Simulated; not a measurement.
**λ, α²F and ρ(T) of Pd-Ag-Ag-Pd stack of (111) layers**

The cell holds 4 atoms: 2 Pd and 2 Ag. Its edges and angles: a = 2.744 Å, b = 2.744 Å, c = 37.968 Å, α = 90.0°, β = 90.0°, γ = 120.0°. Vacuum lies along c.

```xyz
4
Lattice="2.7443 0.0000 0.0000 -1.3721 2.3766 0.0000 0.0000 0.0000 37.9682" Properties=species:S:1:pos:R:3
Pd    0.0000    0.0000    5.5418
Ag    0.0000    1.5844    7.8359
Ag    1.3721    0.7922   10.2482
Pd    0.0000    0.0000   12.5423
```

```
method                                          : DFT PBEsol, scalar-relativistic, plane waves, PAW; PAW set soft_1
program                                         : unnamed code
settings of one run                             : cutoff 420 eV, 12×12×1 k-mesh, Methfessel-Paxton occupations, smearing width 0.2 eV, 18×18×1 scattering mesh, 3×3×1 q-mesh, PAW set soft 1
cost                                            : 10 runs, 65 min in all on 4 threads of Arm Neoverse V1, shared host (the runs of this entry)
notes                                           : In doubt: the program doubts the meshes or the phonons of the coupling sums (in some of the runs), which bears on λ, Tc and transport values. Values taken over the cell’s volume include its vacuum. The program’s warnings: symmetry narrowed by fft grid and vibrations at or below zero. The resistivity is not converged: the component that moves most changes by 20 % between the two finest meshes at 300 K. The structure is a hand-built model. In the run quoted no mode is imaginary at the wavevectors of the 3×3×1 mesh; wavevectors off that mesh are interpolated. Only scattering by harmonic phonons counts; impurities, grain boundaries and thermal expansion are left out. The structure was built by hand as an ordered model, and its stability against other phases was not tested.
run                                             : PBEsol, q 3×3×1, k 12×12×1, scattering 18×18×1
coupling constant λ                             : 0.194
log mean phonon energy ħω_log                   : 15.1 meV
states at the Fermi level                       : 1.01 states/eV/spin/cell
sheet resistance at 300 K                       : 37.5 Ω per square
change between its two finest scattering meshes : λ 29 %, resistivity at 300 K 20 %
time of that run                                : 18 min
```

On the last rung that gave a resistivity at the base settings (q 3×3×1, k 12×12×1, scattering 18×18×1), Pd-Ag-Ag-Pd stack of (111) layers has λ = 0.19 and a phonon-limited sheet resistance of 37.5 Ω per square at 300 K.

[Logs are printed without paths, hosts, clocks, repeated set-up lines and the standing remarks that a program may print on its own settings, such as how far it seeks lower states.]

[Hosts, paths, dates, database ids (printed as entryN), source tags and the programs' standing remarks are cut or masked in the printed files.]
